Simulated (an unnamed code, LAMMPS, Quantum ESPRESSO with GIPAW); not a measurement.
# P4AlCa4F11O10: predicting 17O and 31P parameters site by site

The model is a fluorophosphate glass of 30 atoms, P4AlCa4F11O10, relaxed by DFT.

```
atom      surroundings             further  mean bond (Å)  bridge angle (°)
  P1                Q3  O4; next 1 Al, 2 P          1.569               134
  P2              P[5]      F2O3; next 3 P          1.616               137
  P3                Q3  O4; next 1 Al, 2 P          1.559               142
  P4                Q3        O4; next 3 P          1.565               134
 O21    bridging P-O-P                   -          1.617               137
 O22  non-bridging P-O           near 2 Ca          1.486                 -
 O23    bridging P-O-P                   -          1.620               128
 O24    bridging P-O-P                   -          1.623               137
 O25    bridging P-O-P                   -          1.613               137
 O26   bridging Al-O-P                   -          1.653               151
 O27    bridging P-O-P                   -          1.628               137
 O28   bridging Al-O-P                   -          1.677               136
 O29  non-bridging P-O           near 1 Ca          1.472                 -
 O30  non-bridging P-O           near 3 Ca          1.476                 -
```

Q: Estimate the NMR parameters of these atoms (PBE; GIPAW shieldings, PAW field gradients).

σ_iso holds no macroscopic shape term. C_Q is for 17O.

```
atom  σ_iso (ppm)  span (ppm)  C_Q (MHz)   η_Q
  P1        315.9       299.7          -     -
  P2        352.9       132.6          -     -
  P3        320.0       264.6          -     -
  P4        321.0       253.7          -     -
 O21        112.0       120.7      -9.75  0.17
 O22        141.0        91.8      -5.69  0.26
 O23        112.3        91.3      -8.73  0.50
 O24        108.3       135.2      -9.86  0.30
 O25        120.9       105.6      -9.41  0.28
 O26        162.6        92.3      -6.44  0.22
 O27        102.4       140.7      -9.79  0.23
 O28        160.8        96.8      -6.44  0.18
 O29        132.9        98.5      -5.58  0.20
 O30        148.6        92.6      -5.50  0.03
```

Non-bridging oxygens have smaller couplings than bridging ones (mean P_Q 5.6 against 8.7 MHz), as their bonds to the modifiers are more ionic. Over the 5 sites of class bridging P-O-P, σ_iso falls with the mean bond length, by 11 ppm for each 0.01 Å (correlation -0.96; few points, so a rough guide). A cell this small, quenched at 100 K/ps, samples local units but gives no reliable shares of them. In tests on four oxide crystals this set-up gave field gradients 4 to 9 % above those of a second PAW code at oxygen, and 6 % below at Al in corundum. Semilocal functionals place the empty d states of Ca too low, which deshields neighbouring O and F too much. The k mesh (2×2×2, shifted) is coarse and was not converged for this cell.

Source: calculation with the unnamed code and Quantum ESPRESSO with GIPAW.

Wall times in the study that this comes from, which may hold more runs than are used here (PBE, Ca4AlP4O10F11, 30 atoms, k-mesh 2×2×2), on shared hosts:

| program | run | cutoff | hardware | wall time |
| --- | --- | --- | --- | --- |
| unnamed code | SCF and fields at the nuclei | 420 eV | 8 threads of AMD EPYC 9B45 (Zen 5) | 3 s |

Each time is that of one step. Some steps read the files of earlier runs, which need not all be listed here.

[Logs are printed without paths, hosts, clocks, repeated set-up lines and the standing remarks that a program may print on its own settings, such as how far it seeks lower states.]

[Hosts, paths, dates, database ids (printed as entryN), source tags and the programs' standing remarks are cut or masked in the printed files.]

[Where a shifted k mesh is named, it is that of the shielding runs; field gradients and relaxations by the unnamed code can have run on the unshifted mesh.]

[This study's Quantum ESPRESSO runs used a patched development version (8.0dev).]
